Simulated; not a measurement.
# Sb on Au(110), hollow start, 2x2 cell: work function, bands and core levels, part 3 of 3

What would XPS and UPS show for Sb on Au(110), hollow start, 2x2 cell? Spin–orbit coupling is left out of the bands throughout.

DFT, PBE, plane-wave PAW, scalar-relativistic; PAW set soft_1.

So far, work function, upper face (eV): step 2 (the clean face) 4.98; step 3 (relaxation) 4.72; step 4 (bands by layer) 4.72.

### Step 5. Z+1 stand-in on atom 3

System of this step: HgSbAu19. The cell holds 21 atoms: 1 Sb, 19 Au and 1 Hg. Cell: a = 8.320 Å, b = 5.883 Å, c = 22.633 Å, α = 90.0°, β = 90.0°, γ = 90.0°. It derives from Au. Regions: ad, 1 atom (1 Sb); L1, 4 atoms (3 Au and 1 Hg); L2, 4 atoms (4 Au); L3, 4 atoms (4 Au); rest, 8 atoms (8 Au). Vacuum lies along c.

An atom with a screened core hole acts much like the next element, so total energies with that element on different sites give core-level shifts.

input.yaml reads:

```yaml
crystal:
  lattice:
    - [8.32, 0.0, 0.0]
    - [0.0, 5.8831284195, 0.0]
    - [0.0, 0.0, 22.6331284195]
  atoms:
    - { symbol: Sb, position: [0.250045776, 0.25, 0.6464003679] }
    - { symbol: Au, position: [0.0053785152, -0.0042285541, 0.5916886468] }
    - { symbol: Hg, position: [0.4946277188, -0.0042674416, 0.5916843042] }
    - { symbol: Au, position: [0.0053785152, 0.5042285541, 0.5916886468] }
    - { symbol: Au, position: [0.4946277188, 0.5042674416, 0.5916843042] }
    - { symbol: Au, position: [0.2500172008, 0.25, 0.5217388137] }
    - { symbol: Au, position: [0.7499927051, 0.25, 0.530804775] }
    - { symbol: Au, position: [0.2499850335, 0.75, 0.5269873511] }
    - { symbol: Au, position: [0.7500122997, 0.75, 0.5367395274] }
    - { symbol: Au, position: [0.0, 0.0, 0.461339856] }
    - { symbol: Au, position: [0.5, 0.0, 0.461339856] }
    - { symbol: Au, position: [0.0, 0.5, 0.461339856] }
    - { symbol: Au, position: [0.5, 0.5, 0.461339856] }
    - { symbol: Au, position: [0.25, 0.25, 0.396356259] }
    - { symbol: Au, position: [0.75, 0.25, 0.396356259] }
    - { symbol: Au, position: [0.25, 0.75, 0.396356259] }
    - { symbol: Au, position: [0.75, 0.75, 0.396356259] }
    - { symbol: Au, position: [0.0, 0.0, 0.331372661] }
    - { symbol: Au, position: [0.5, 0.0, 0.331372661] }
    - { symbol: Au, position: [0.0, 0.5, 0.331372661] }
    - { symbol: Au, position: [0.5, 0.5, 0.331372661] }
kpoints:
  mp_grid: { grid: [6, 6, 1] }
scf:
  occupations: { method: fermi_dirac, width: 0.05 }
  n_extra_bands: 18
hamiltonian:
  xc: pbe
  pseudopotentials: { kind: paw, paw: { folder: soft_1 } }
output:
  forces: true
  write_potential: true
  volumetric_format: []
efield:
  axis: 3
  dipole_correction: true
```

Started as:

```
$ dft run input.yaml --threads 8 --pin off --max-ram 40960MiB --backend cuda --events-out ev --progress --plain --runs-dir out
```

Numbers of over 12 decimals in the logs are rounded to 6 here.

The program printed:

```text
[...]
Crystal: 21 atoms, lattice volume = 1107.838 Å³
Basis set: ecut = 420 eV, 21583 PW (Γ), exchange–correlation on 120×80×320 points (8 copies of the dense FFT grid, shifted against one another)
Bands: 216, of which v1, the nominal top of the filled ones, is band 198 counted from 1 (197 counted from 0)
Symmetry: 1 space group operations
[...]
k-points: 20 of 36 (time reversal used)
[...]
SCF iter   1: F=—  HF=-270172.883377 eV  |F-HF|=—  |Δ(HF+E_count)|=         —  Δρ=3.52e-2  dr2=1.80e1  ethr=3.10e-3  p=-0.000 e·Å  D=-2.68e-7 V/Å  ΔV_dip=0.00 eV  dr2_dipole=3.69e-2  V_vac-E_F(+/−)=4.30/4.30 eV  ⟨swp⟩=6.6  Hψ=17646  notcnv=0  defer=21
[...]
SCF iter   5: F=—  HF=-270168.357323 eV  |F-HF|=—  |Δ(HF+E_count)|=   1.05e-3  Δρ=4.20e-4  dr2=1.77e-3  ethr=9.54e-6  p=0.101 e·Å  D=1.65e-2 V/Å  ΔV_dip=-0.37 eV  dr2_dipole=3.79e-5  V_vac-E_F(+/−)=4.63/5.00 eV  ⟨swp⟩=2.0  Hψ=6429  notcnv=0  defer=134
[...]
SCF 1 converged in 10 iterations: F = -270168.356896 eV  dr2 = 5.08e-8
[...]
SCF converged after 10 iterations
[...]
```

Run time: 4.3 s. Hardware: 1 × NVIDIA GB200 with 8 threads of Arm Neoverse V2, shared host; peak memory 1.9 GiB.

Numbers from this step:

```
free energy             : -270168.3569 eV
energy at zero smearing : -270168.3282 eV
smearing term TS        : 0.05739 eV
Fermi energy            : 3.349 eV
symmetry operations     : 1
```

### Step 6. Z+1 stand-in on atom 4

System of this step: HgSbAu19. The cell holds 21 atoms: 1 Sb, 19 Au and 1 Hg. Cell: a = 8.320 Å, b = 5.883 Å, c = 22.633 Å, α = 90.0°, β = 90.0°, γ = 90.0°. It derives from Au. Regions: ad, 1 atom (1 Sb); L1, 4 atoms (3 Au and 1 Hg); L2, 4 atoms (4 Au); L3, 4 atoms (4 Au); rest, 8 atoms (8 Au). Vacuum lies along c.

The same swap on atom 4.

input.yaml: that of step 5 with these lines changed.

```diff
@@ -8,4 +8,4 @@
     - { symbol: Au, position: [0.0053785152, -0.0042285541, 0.5916886468] }
-    - { symbol: Hg, position: [0.4946277188, -0.0042674416, 0.5916843042] }
-    - { symbol: Au, position: [0.0053785152, 0.5042285541, 0.5916886468] }
+    - { symbol: Au, position: [0.4946277188, -0.0042674416, 0.5916843042] }
+    - { symbol: Hg, position: [0.0053785152, 0.5042285541, 0.5916886468] }
     - { symbol: Au, position: [0.4946277188, 0.5042674416, 0.5916843042] }
```

The program printed:

```text
[...]
Crystal: 21 atoms, lattice volume = 1107.838 Å³
Basis set: ecut = 420 eV, 21583 PW (Γ), exchange–correlation on 120×80×320 points (8 copies of the dense FFT grid, shifted against one another)
Bands: 216, of which v1, the nominal top of the filled ones, is band 198 counted from 1 (197 counted from 0)
Symmetry: 1 space group operations
[...]
k-points: 20 of 36 (time reversal used)
[...]
SCF iter   1: F=—  HF=-270172.883453 eV  |F-HF|=—  |Δ(HF+E_count)|=         —  Δρ=3.52e-2  dr2=1.80e1  ethr=3.10e-3  p=-0.000 e·Å  D=-2.69e-7 V/Å  ΔV_dip=0.00 eV  dr2_dipole=3.69e-2  V_vac-E_F(+/−)=4.30/4.30 eV  ⟨swp⟩=6.6  Hψ=17643  notcnv=0  defer=21
[...]
SCF iter   5: F=—  HF=-270168.357537 eV  |F-HF|=—  |Δ(HF+E_count)|=   1.17e-3  Δρ=4.18e-4  dr2=1.80e-3  ethr=9.47e-6  p=0.101 e·Å  D=1.65e-2 V/Å  ΔV_dip=-0.37 eV  dr2_dipole=3.86e-5  V_vac-E_F(+/−)=4.63/5.00 eV  ⟨swp⟩=2.0  Hψ=6429  notcnv=0  defer=134
[...]
SCF 1 converged in 10 iterations: F = -270168.357135 eV  dr2 = 4.96e-8
[...]
SCF converged after 10 iterations
[...]
```

It took 4.3 s on 1 × NVIDIA GB200 with 8 threads; peak memory 1.8 GiB.

Numbers from this step:

```
free energy             : -270168.3571 eV
energy at zero smearing : -270168.3284 eV
```

### Step 7. Z+1 stand-in on atom 10

System of this step: HgSbAu19. The cell holds 21 atoms: 1 Sb, 19 Au and 1 Hg. Cell: a = 8.320 Å, b = 5.883 Å, c = 22.633 Å, α = 90.0°, β = 90.0°, γ = 90.0°. It derives from Au. Regions: ad, 1 atom (1 Sb); L1, 4 atoms (4 Au); L2, 4 atoms (4 Au); L3, 4 atoms (1 Hg and 3 Au); rest, 8 atoms (8 Au). Vacuum lies along c.

The same swap on atom 10.

input.yaml: that of step 6 with these lines changed.

```diff
@@ -9,3 +9,3 @@
     - { symbol: Au, position: [0.4946277188, -0.0042674416, 0.5916843042] }
-    - { symbol: Hg, position: [0.0053785152, 0.5042285541, 0.5916886468] }
+    - { symbol: Au, position: [0.0053785152, 0.5042285541, 0.5916886468] }
     - { symbol: Au, position: [0.4946277188, 0.5042674416, 0.5916843042] }
@@ -15,3 +15,3 @@
     - { symbol: Au, position: [0.7500122997, 0.75, 0.5367395274] }
-    - { symbol: Au, position: [0.0, 0.0, 0.461339856] }
+    - { symbol: Hg, position: [0.0, 0.0, 0.461339856] }
     - { symbol: Au, position: [0.5, 0.0, 0.461339856] }
```

The program printed:

```text
[...]
Crystal: 21 atoms, lattice volume = 1107.838 Å³
Basis set: ecut = 420 eV, 21583 PW (Γ), exchange–correlation on 120×80×320 points (8 copies of the dense FFT grid, shifted against one another)
Bands: 216, of which v1, the nominal top of the filled ones, is band 198 counted from 1 (197 counted from 0)
Symmetry: 1 space group operations
[...]
k-points: 20 of 36 (time reversal used)
[...]
SCF iter   1: F=—  HF=-270172.793885 eV  |F-HF|=—  |Δ(HF+E_count)|=         —  Δρ=3.53e-2  dr2=1.84e1  ethr=3.10e-3  p=-0.000 e·Å  D=-5.13e-7 V/Å  ΔV_dip=0.00 eV  dr2_dipole=1.49e-2  V_vac-E_F(+/−)=4.31/4.31 eV  ⟨swp⟩=6.5  Hψ=17540  notcnv=0  defer=23
[...]
SCF iter   5: F=—  HF=-270168.250492 eV  |F-HF|=—  |Δ(HF+E_count)|=   9.53e-4  Δρ=4.12e-4  dr2=1.77e-3  ethr=9.37e-6  p=0.072 e·Å  D=1.17e-2 V/Å  ΔV_dip=-0.26 eV  dr2_dipole=1.60e-5  V_vac-E_F(+/−)=4.73/4.99 eV  ⟨swp⟩=2.3  Hψ=7310  notcnv=0  defer=135
[...]
SCF 1 converged in 10 iterations: F = -270168.249888 eV  dr2 = 4.44e-8
[...]
SCF converged after 10 iterations
[...]
```

Elapsed: 4.5 s, on 1 × NVIDIA GB200 with 8 threads; peak memory 1.9 GiB.

This step gave:

```
free energy             : -270168.2499 eV
energy at zero smearing : -270168.2202 eV
smearing term TS        : 0.05932 eV
Fermi energy            : 3.311 eV
```

### Step 8. Shifts from the Z+1 runs

An atom with a screened core hole acts like the next element, so the difference of two such total energies is the shift between the two sites; positive is more bound. Shifts count from the last listed atom of each element.

```tsv
atom	region	replaced by	shell meant	free energy (eV)	shift (eV)
Au3	layer 1	Hg	4f	-270168.357	-0.11
Au4	layer 1	Hg	4f	-270168.357	-0.11
Au10	layer 3	Hg	4f	-270168.250	+0.00
```

The stand-in's nearest image is 5.9 Å away. The method gives no absolute levels and the same shift for every shell of an atom. Sites with equal energies can be equivalent by symmetry.

### Step 9. Outcome

| Property | Result |
| --- | --- |
| work function | 4.72 eV (other face 5.00 eV) |
| change from the clean face | -0.26 eV |
| Au 5d centre of the filled part above −10 eV, from the plotted curve, layer 3 | -3.79 eV |
| Au 5d centre of the filled part above −10 eV, from the plotted curve, layer 1 | -3.59 eV |
| Au core shifts among the listed atoms, from the last listed one | -0.11 to +0.00 eV |

The Fermi level of Sb on Au(110), hollow start, 2x2 cell lies 4.72 eV (other face 5.00 eV) below the vacuum, a change of -0.26 eV from the clean face. The sign fits the charge transfer: Sb is less electronegative than the metal and gives charge to it, a dipole that lowers the barrier. Only the strongest levels a point were stored, too few to count surface states. After relaxation Sb1 stands 1.24 Å above the top layer, bonded to 5 Au atoms at 2.81 Å. The bare lower face differs from the lower face of the clean 1×1 slab by 0.00 eV, a measure of the error from mesh and slab. Core shifts by the Z+1 route: Au -0.11 to +0.00 eV. At 21.2 eV the valence spectrum has its highest listed peaks within 10.8 eV at 2.6 eV (Au 5d) and 3.9 eV (Au 5d). At 1486.7 eV the valence spectrum has its highest listed peaks within 13 eV at 2.5 eV (Au 5d) and 3.9 eV (Au 5d). The shell named is the one with most of the intensity, cross sections included, not always the one with most states there. Semilocal functionals put filled localised shells such as Sb 4d too near the top of the filled states. Spin–orbit coupling is left out, which matters for the heavy atoms here. The slab's own atoms span 5.9 Å, so bulk bands appear as a few quantum-well levels, and states of the two faces can mix.

[Logs are printed without paths, hosts, clocks, repeated set-up lines and the standing remarks that a program may print on its own settings, such as how far it seeks lower states.]

[Hosts, paths, dates, database ids (printed as entryN), source tags and the programs' standing remarks are cut or masked in the printed files.]

[Maps of the electrostatic potential energy from the program leave out the sawtooth potential of an applied field or a dipole correction, so their vacuum need not be flat; work functions include it.]
